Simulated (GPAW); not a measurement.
Entries from a set of simulations; values are calculated unless marked as measured.

```json
{"subject": "C/Cu(110): work function by functional and basis", "lattice_ang": [[3.61, 0.0, 0.0], [0.0, 2.5527, 0.0], [0.0, 0.0, 24.1389]], "atoms": [["Cu", 0.0, 0.0, 0.3728], ["Cu", 0.5, 0.5, 0.4257], ["Cu", 0.0, 0.0, 0.4786], ["Cu", 0.5, 0.5, 0.5343], ["Cu", 0.0, 1.0, 0.6002], ["C", 0.5, 1.0, 0.6015]], "method": "GPAW, PAW setups; slab in vacuum (and 2 further levels or steps)", "program": "GPAW 26.7.0", "settings_of_one_run": "mode pw, cutoff 500 eV, PBE, k mesh (9, 12), fermi-dirac smearing, smearing width 0.1 eV, nbands 160, dipole on, probe 6.8 Å", "cost": "10 runs, 2.1 h in all on 1 thread of Arm Neoverse V2, shared host (the runs of this entry)", "notes": "The in-plane lattice was kept as typed, which isn’t the functional’s own and leaves some strain; spin-orbit coupling and temperature are left out.", "results": {"work_function_upper_and_lower_face": "5.534 and 4.391 eV", "dipole_along_the_normal": "-0.0581 e Å"}}
```

[Logs are printed without paths, hosts, clocks, repeated set-up lines and the standing remarks that a program may print on its own settings, such as how far it seeks lower states.]

[Hosts, paths, dates, database ids (printed as entryN), source tags and the programs' standing remarks are cut or masked in the printed files.]
